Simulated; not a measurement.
# MgSnO3 (model cell, started as cubic perovskite with Sn in the octahedra): a soft mode frozen in, part 2 of 2

Aim: this structure of MgSnO3 (model cell, started as cubic perovskite with Sn in the octahedra) is to be tested for unstable modes, and one is followed downhill.

DFT PBEsol, scalar-relativistic, plane waves, PAW; PAW set soft_1.

So far, highest frequency on the path or at a solved wavevector (cm⁻¹): step 2 (response at finite wavevector) 891. Also lowest frequency on the path (cm⁻¹): step 2 -325.

The structure was built from a prototype and need not be the compound's stable phase.

### Step 6. Relaxation from the frozen mode

Starting from the lowest point found, all atoms and the cell are let go, so that strain and other modes of the same symmetry can join in.

Input file input.yaml:

```yaml
crystal:
  lattice:
    - [3.9858775945, 3.9858775945, 0.0]
    - [3.9858775945, 0.0, 3.9858775945]
    - [3.9858775945, 0.0, -3.9858775945]
  atoms:
    - { symbol: Mg, position: [0.0, 0.0, 0.0] }
    - { symbol: Mg, position: [0.0, 0.5, 0.5] }
    - { symbol: Sn, position: [0.5, 0.25, 0.75] }
    - { symbol: Sn, position: [0.5, 0.75, 0.25] }
    - { symbol: O, position: [0.3935581792, 0.0, 0.0] }
    - { symbol: O, position: [0.6064418208, 0.5, 0.5] }
    - { symbol: O, position: [0.0, 0.6064418208, 0.0] }
    - { symbol: O, position: [0.0, -0.1064418208, 0.5] }
    - { symbol: O, position: [0.3935581792, 0.1064418208, 0.5] }
    - { symbol: O, position: [0.6064418208, 0.3935581792, 0.0] }
kpoints:
  mp_grid: { grid: [6, 6, 6] }
hamiltonian:
  xc: pbesol
  pseudopotentials: { kind: paw, paw: { folder: soft_1 }, xc_functional: pbe }
scf:
  occupations: { method: fixed }
output:
  forces: true
  stress: true
  eigenvalues: true
relax:
  adjacent_minimum: "off"
  f_tol: 0.002
  max_steps: 120
  cell: { stress_tol: 0.03 }
```

Launch:

```console
$ dft run input.yaml --threads 8 --pin off --max-ram 16384MiB --backend cpu --events-out ev --progress --plain --runs-dir out
```

Numbers of over 12 decimals in the logs are rounded to 6 here.

Output:

```text
[...]
Crystal: 10 atoms, lattice volume = 126.649 Å³
Basis set: ecut = 420 eV, 2445 PW (Γ), exchange–correlation on 80×80×80 points (8 copies of the dense FFT grid, shifted against one another)
Bands: 52, of which v1, the nominal top of the filled ones, is band 42 counted from 1 (41 counted from 0)
Symmetry: 12 space group operations
[...]
k-points: 32 of 216
[...]
SCF iter   1: F=—  HF=-19093.251614 eV  |F-HF|=—  |Δ(HF+E_count)|=         —  Δρ=6.28e-2  dr2=3.15e0  ethr=3.10e-3  ⟨swp⟩=4.1  Hψ=6266  notcnv=0  defer=241
[...]
SCF iter   8: F=-19092.781258 eV  HF=-19092.781257 eV  |F-HF|=9.27e-9  |Δ(HF+E_count)|=   1.85e-7  Δρ=5.10e-6  dr2=3.18e-8  ethr=1.19e-10  ⟨swp⟩=13.1  Hψ=9278  notcnv=0
SCF 1 converged in 8 iterations: F = -19092.781258 eV  dr2 = 3.18e-8
[...]
relax step   1: F+E_penalty+E_count = -19092.78125751 eV  Δ(F+E_penalty+E_count) = +0.000e0 eV  max|allowed force component| = 7.365e-1 eV/Å  Δτ_max = 0.0000 Å  P = -12.104 GPa  Ω = 126.649 Å³  (8 SCF iters, dr2 threshold 1.00e-7 eV, accepted)
Crystal: 10 atoms, lattice volume = 117.264 Å³
Basis set: ecut = 420 eV, 2265 PW (Γ), exchange–correlation on 80×80×80 points (8 copies of the dense FFT grid, shifted against one another)
[...]
iter 1 solved again at ethr=1.54e-4 eV; its pass at ethr=3.10e-3 eV (dr2=1.29e-1 eV) is discarded
[...]
SCF iter   6: F=-19093.725628 eV  HF=-19093.725628 eV  |F-HF|=7.82e-8  |Δ(HF+E_count)|=   5.26e-6  Δρ=1.56e-5  dr2=1.76e-7  ethr=1.19e-9  ⟨swp⟩=12.7  Hψ=10278  notcnv=0
SCF 2 converged in 6 iterations: F = -19093.725628 eV  dr2 = 1.76e-7
relax step   2: F+E_penalty+E_count = -19093.72562782 eV  Δ(F+E_penalty+E_count) = -9.444e-1 eV  max|allowed force component| = 5.925e-1 eV/Å  Δτ_max = 0.0777 Å  P = -2.721 GPa  Ω = 117.264 Å³  energy of the carried Pulay correction = +2.117e-2 eV  (6 SCF iters, dr2 threshold 1.00e-6 eV, accepted)
Crystal: 10 atoms, lattice volume = 111.744 Å³
Basis set: ecut = 420 eV, 2187 PW (Γ), exchange–correlation on 80×80×80 points (8 copies of the dense FFT grid, shifted against one another)
[...]
SCF iter   6: F=-19093.846909 eV  HF=-19093.846909 eV  |F-HF|=2.29e-7  |Δ(HF+E_count)|=   3.25e-6  Δρ=2.44e-5  dr2=5.24e-7  ethr=1.19e-9  ⟨swp⟩=12.8  Hψ=10889  notcnv=0
SCF 3 converged in 6 iterations: F = -19093.846909 eV  dr2 = 5.24e-7
relax step   3: F+E_penalty+E_count = -19093.84690940 eV  Δ(F+E_penalty+E_count) = -1.213e-1 eV  max|allowed force component| = 4.297e-1 eV/Å  Δτ_max = 0.1172 Å  P = +7.442 GPa  Ω = 111.744 Å³  energy of the carried Pulay correction = +3.441e-2 eV  (6 SCF iters, dr2 threshold 1.00e-6 eV, accepted)
[...]
relax step   4: F+E_penalty+E_count = -19094.05481928 eV  Δ(F+E_penalty+E_count) = -2.079e-1 eV  max|allowed force component| = 1.411e-1 eV/Å  Δτ_max = 0.0487 Å  P = -0.349 GPa  Ω = 115.466 Å³  energy of the carried Pulay correction = +2.542e-2 eV  (6 SCF iters, dr2 threshold 1.00e-6 eV, accepted)
[...]
relax step   5: F+E_penalty+E_count = -19094.06752681 eV  Δ(F+E_penalty+E_count) = -1.271e-2 eV  max|allowed force component| = 2.848e-3 eV/Å  Δτ_max = 0.0161 Å  P = +0.008 GPa  Ω = 115.281 Å³  energy of the carried Pulay correction = +2.586e-2 eV  (5 SCF iters, dr2 threshold 1.00e-6 eV, accepted)
[...]
relax step   6: F+E_penalty+E_count = -19094.06743870 eV  Δ(F+E_penalty+E_count) = +8.811e-5 eV  max|allowed force component| = 1.637e-3 eV/Å  Δτ_max = 0.0007 Å  P = -0.017 GPa  Ω = 115.323 Å³  energy of the carried Pulay correction = +2.576e-2 eV  (5 SCF iters, dr2 threshold 1.29e-8 eV, accepted)
[...]
relax step   7: F+E_penalty+E_count = -19094.06749819 eV  Δ(F+E_penalty+E_count) = -5.949e-5 eV  max|allowed force component| = 1.829e-5 eV/Å  Δτ_max = 0.0003 Å  P = -0.001 GPa  Ω = 115.302 Å³  energy of the carried Pulay correction = +2.581e-2 eV  (4 SCF iters, dr2 threshold 8.75e-9 eV, accepted)
[...]
relax step   8: F+E_penalty+E_count = -19094.05424233 eV  Δ(F+E_penalty+E_count) = +1.326e-2 eV  max|allowed force component| = 2.388e-4 eV/Å  Δτ_max = 0.0000 Å  P = -0.258 GPa  Ω = 115.302 Å³  stress off target by 3.04e-1 GPa  SCF on the basis re-selected at this cell (its energy is not comparable with the rows above)  (6 SCF iters)
[...]
relax step   9: F+E_penalty+E_count = -19094.05475772 eV  Δ(F+E_penalty+E_count) = -5.154e-4 eV  max|allowed force component| = 2.249e-4 eV/Å  Δτ_max = 0.0000 Å  P = +0.008 GPa  Ω = 115.141 Å³  energy of the carried Pulay correction = +3.748e-4 eV  (4 SCF iters, dr2 threshold 2.30e-7 eV, accepted)
[...]
SCF iter   5: F=-19094.054426 eV  HF=-19094.054426 eV  |F-HF|=7.28e-12  |Δ(HF+E_count)|=  5.09e-11  Δρ=6.44e-8  dr2=2.33e-12  ethr=1.00e-12  ⟨swp⟩=13.0  Hψ=9321  notcnv=0
SCF 10 converged in 5 iterations: F = -19094.054426 eV  dr2 = 2.33e-12
relax step  10: F+E_penalty+E_count = -19094.05442606 eV  Δ(F+E_penalty+E_count) = +3.317e-4 eV  max|allowed force component| = 2.167e-4 eV/Å  Δτ_max = 0.0000 Å  P = +0.003 GPa  Ω = 115.141 Å³  stress off target by 3.67e-3 GPa  SCF on the basis re-selected at this cell (its energy is not comparable with the rows above)  (5 SCF iters)
[...]
SCF converged after 5 iterations
Free energy (F): -19094.054426 eV
[...]
Internal energy: -19094.054426 eV  (E = F + TS)
E sigma→0 (E₀):  -19094.054426 eV
Fermi energy:    8.061199 eV
[...]
--- Forces (eV/Å), atoms counted from 1 ---
  atom   1  Mg    -0.00000000    -0.00000000     0.00000000
  atom   2  Mg     0.00000000     0.00000000    -0.00000000
  atom   3  Sn    -0.00000000     0.00000000     0.00000000
  atom   4  Sn     0.00000000     0.00000000     0.00000000
  atom   5  O     -0.00021674    -0.00021674    -0.00000000
  atom   6  O      0.00021674     0.00021674     0.00000000
  atom   7  O      0.00021674     0.00000000     0.00021674
  atom   8  O     -0.00021674    -0.00000000    -0.00021674
  atom   9  O     -0.00000000    -0.00021674     0.00021674
  atom  10  O      0.00000000     0.00021674    -0.00021674
  max |Σ_I F_I| component: 3.42e-18 eV/Å
--- Stress (GPa, compression-positive) ---
        0.003188       0.000481       0.000481
        0.000481       0.003188      -0.000481
        0.000481      -0.000481       0.003188
  P = ⅓ Tr σ = 0.0032 GPa (0.032 kbar)
--- Band table (eV; the first three rows and the last of 32) ---
  k-point 0: bands = [... 38 lower, 7.7095, 7.7834, 7.7834, 8.0436, 10.2696, 15.0960, 15.2435, 16.3523, ... 6 higher]
  k-point 1: bands = [... 38 lower, 7.5574, 7.5574, 7.9064, 7.9064, 10.9119, 14.8816, 15.3028, 16.3729, ... 6 higher]
  k-point 2: bands = [... 38 lower, 7.5325, 7.5325, 7.7406, 7.7406, 12.0478, 14.2117, 15.5538, 16.3129, ... 6 higher]
  k-point 31: bands = [... 38 lower, 7.5290, 7.5290, 7.8540, 7.8540, 13.4425, 13.4425, 15.4384, 15.4384, ... 6 higher]
--- Relaxed structure (8 steps of the walk, 8 accepted, 2 SCFs on fresh bases) ---
  F+E_penalty+E_count = -19094.05442606 eV   max|allowed force component| = 2.167e-4 eV/Å   (the final SCF, on the basis selected at the relaxed cell)
  cell:  # Å, volume = 115.1408 Å³
    - [3.798929, 3.798929, 1.3877787807814457e-17]
    - [3.798929, 1.3877787807814457e-17, 3.798929]
    - [3.925721, -0.126791, -3.925721]
  atoms:
    - { symbol: Mg, position: [6.963479173050391e-19, 0, -5.222609379787816e-19] }
    - { symbol: Mg, position: [2.8731357570865868e-18, 0.5, 0.500000] }
    - { symbol: Sn, position: [0.5, 0.250000, 0.75] }
    - { symbol: Sn, position: [0.500000, 0.75, 0.25] }
    - { symbol: O, position: [0.364831, 2.2955226721650742e-18, -2.1518820146967156e-18] }
    - { symbol: O, position: [0.635169, 0.500000, 0.500000] }
    - { symbol: O, position: [0.0, 0.635169, 0.0] }
    - { symbol: O, position: [5.204170427930421e-18, -0.135169, 0.5] }
    - { symbol: O, position: [0.364831, 0.135169, 0.5] }
    - { symbol: O, position: [0.635169, 0.364831, 0.0] }
```

Run time: 20 s. Hardware: 8 threads of Arm Neoverse V2, shared host; peak memory 0.68 GiB.

Step by step:

```tsv
step	energy less that of the first step (eV)	largest force component (eV/Å)	pressure (GPa)	volume (Å³)
1	0.0000	0.7365	-12.10	126.65
2	-0.9444	0.5925	-2.72	117.26
3	-1.0657	0.4297	7.44	111.74
4	-1.2736	0.1411	-0.35	115.47
5	-1.2863	0.0028	0.01	115.28
6	-1.2862	0.0016	-0.02	115.32
7	-1.2862	0.0000	0.00	115.30
8*	-1.2730	0.0002	-0.26	115.30
9	-1.2735	0.0002	0.01	115.14
10*	-1.2732	0.0002	0.00	115.14
```

Relaxation steps marked * repeat the geometry before them on a plane-wave basis chosen anew for their cell, so energy and pressure can jump there.

Forces are held to the 12 operations that the run works with; a distortion that breaks them can't arise in this run.

```tsv
conventional cell, symmetrised	before	after	change
a (Å)	5.637	5.372	-4.7 %
b (Å)	5.637	5.372	-4.7 %
c (Å)	13.807	13.819	+0.1 %
volume (Å³/atom)	12.66	11.51	-9.1 %
```

The atoms that moved most (Å, as changes of fractional coordinates times the final cell):

```tsv
atom	dx	dy	dz	length
O7	0.109	0.000	0.109	0.154
O8	-0.109	0.000	-0.109	0.154
O6	0.109	0.109	0.000	0.154
O9	0.000	-0.109	0.109	0.154
O5	-0.109	-0.109	0.000	0.154
O10	0.000	0.109	-0.109	0.154
```

Numbers from this step:

```yaml
pressure: 0.003188 GPa
gap_on_the_k_mesh: 2.208 eV
volume_per_atom: 11.51 Å³
```

The distorted start has space group R-3c; the relaxation ends in R-3c.

### Step 7. The new phase in its own primitive cell

The relaxed structure is symmetrised, reduced to its primitive cell and relaxed tightly, as its phonons need.

input.yaml, the sections that differ from step 6:

```yaml
crystal:
  lattice:
    - [2.6862485189, 1.5509063055, 4.6062347722]
    - [-2.6862485189, 1.5509063055, 4.6062347722]
    - [0.0, -3.101812611, 4.6062347722]
  atoms:
    - { symbol: Mg, position: [0.75, 0.75, 0.75] }
    - { symbol: Mg, position: [0.25, 0.25, 0.25] }
    - { symbol: Sn, position: [0.5, 0.5, 0.5] }
    - { symbol: Sn, position: [0.0, 0.0, 0.0] }
    - { symbol: O, position: [0.1148311513, 0.75, 0.3851688487] }
    - { symbol: O, position: [0.8851688487, 0.25, 0.6148311513] }
    - { symbol: O, position: [0.3851688487, 0.1148311513, 0.75] }
    - { symbol: O, position: [0.6148311513, 0.8851688487, 0.25] }
    - { symbol: O, position: [0.25, 0.6148311513, 0.8851688487] }
    - { symbol: O, position: [0.75, 0.3851688487, 0.1148311513] }
relax:
  adjacent_minimum: "off"
  f_tol: 0.001
  max_steps: 60
  cell: { stress_tol: 0.01 }
# kpoints, hamiltonian, scf, output: as in step 6
```

Output:

```text
[...]
Crystal: 10 atoms, lattice volume = 115.141 Å³
Basis set: ecut = 420 eV, 2235 PW (Γ), exchange–correlation on 80×80×80 points (8 copies of the dense FFT grid, shifted against one another)
Bands: 52, of which v1, the nominal top of the filled ones, is band 42 counted from 1 (41 counted from 0)
Symmetry: 12 space group operations
[...]
k-points: 32 of 216
[...]
- { symbol: Sn, position: [0.5, 0.5, 0.500000] }
    - { symbol: Sn, position: [0.0, 0.0, 0.0] }
    - { symbol: O, position: [0.114831, 0.75, 0.385169] }
    - { symbol: O, position: [0.885169, 0.25, 0.6148311513] }
    - { symbol: O, position: [0.3851688487, 0.114831, 0.750000] }
    - { symbol: O, position: [0.6148311513, 0.885169, 0.25] }
    - { symbol: O, position: [0.25, 0.6148311513, 0.8851688487] }
    - { symbol: O, position: [0.75, 0.385169, 0.114831] }
[key lines of the parts left out:]
SCF converged after 6 iterations
Free energy (F): -19094.054425 eV
Fermi energy:    8.061199 eV
P = ⅓ Tr σ = 0.0032 GPa (0.032 kbar)
```

Wall time 4.5 s (8 threads); peak memory 0.64 GiB; 31 s of CPU time.

Little changed from the start: no atom moved by 0.005 Å and no cell edge by 0.1 %.

Numbers from this step:

| Item | Value |
| --- | --- |
| pressure | 0.003192 GPa |
| direct gap on mesh | 2.226 eV |

The largest force component left is 0.31 meV/Å and the pressure is 0.003 GPa, within the tolerances set. The cell now holds 11.51 Å³/atom.

### Step 8. What came out

```json
{
 "unstable mode of the parent": "q = (-0.5, -0.5, -0.5), 326i cm⁻¹",
 "depth at the lowest point sampled": "389 meV/atom",
 "largest atomic shift at that point": "0.6 Å",
 "space group reached (within 0.01 Å)": "R-3c",
 "energy gained over the parent (first relaxation, on the mesh of the frozen mode)": "516 meV/atom",
 "volume per atom, phase reached": "11.5 Å³",
 "gap on the k-mesh, phase reached": "2.21 eV"
}
```

In words: Along this mode the structure falls into R-3c, 516 meV/atom below the parent. At the parent's cell the well is 389.1 meV/atom deep on the steps tried, with its lowest point at a shift of 0.6 Å. That is the last step tried, so the steps alone don't bracket the bottom of the well. Relaxing atoms and cell changes the gain by +127.32 meV/atom against the lowest step (energies at zero smearing). The modes of the phase reached were not computed on this path. Of the 4 patterns followed to their end from this parent, this one reaches the lowest energy. Each path keeps the symmetry of its pattern, so a lower phase may lie along a pattern not tried. The q mesh stands for a supercell only 8.0 Å across, so branches between the solved wavevectors are rough. Spin-orbit coupling is left out, which can matter for the heavy elements here. The PAW files were made for PBE and serve the other functionals too. The starting cell was built on a prototype and not taken from a measurement, so the phase need not exist.

[Logs are printed without paths, hosts, clocks, repeated set-up lines and the standing remarks that a program may print on its own settings, such as how far it seeks lower states.]

[Hosts, paths, dates, database ids (printed as entryN), source tags and the programs' standing remarks are cut or masked in the printed files.]
